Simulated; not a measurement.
### Pd(100) / 4.5 Å / 7 layers Rh(100) / 4.5 Å / Pd(100): current against voltage

The cell holds 33 atoms: 26 Pd and 7 Rh. Cell: a = 2.751 Å, b = 2.751 Å, c = 80.584 Å, α = 90.0°, β = 90.0°, γ = 90.0°. It derives from Pd and Rh. Regions: left lead, 13 atoms (13 Pd); right lead, 13 atoms (13 Pd); film, 7 atoms (7 Rh). Vacuum lies along c.

```
method                                   : plane-wave DFT, PBE, PAW files; density and current solved under bias between two reservoirs (Landauer), atoms on ideal sites; PAW set soft_1
program                                  : unnamed code
settings of one run                      : cutoff 420 eV, 7×7×1 k-mesh, Fermi-Dirac occupations, smearing width 0.1 eV, lead face Pd(100), film Rh(100), film layers 7, gap left 4.5 Å, gap right 4.5 Å, PAW set soft 1
cost                                     : 2 runs, 45 min in all on 4 threads of Arm Neoverse V1, shared host (the runs of this entry)
notes                                    : The program’s warnings: xc potential rough in thin density. On every other k-point the current with the probe differs by up to 8.9 % (at 0.5 V), a sign, though no proof, that the mesh serves.
conductance at 0 V, with the probe       : 9.4e13 S/m²
current density at 0.5 V, with the probe : 5.01e13 A/m²
voltage drop at 0.5 V, with the probe    : 0.488 V
```

With the voltage probe the junction passes 5.0e13 A/m² at 0.5 V and has a conductance of 9.4e13 S/m² at 0 V. With 0.092 G0 per surface cell the junction lies between tunnelling and contact.

[Logs are printed without paths, hosts, clocks, repeated set-up lines and the standing remarks that a program may print on its own settings, such as how far it seeks lower states.]

[Hosts, paths, dates, database ids (printed as entryN), source tags and the programs' standing remarks are cut or masked in the printed files.]
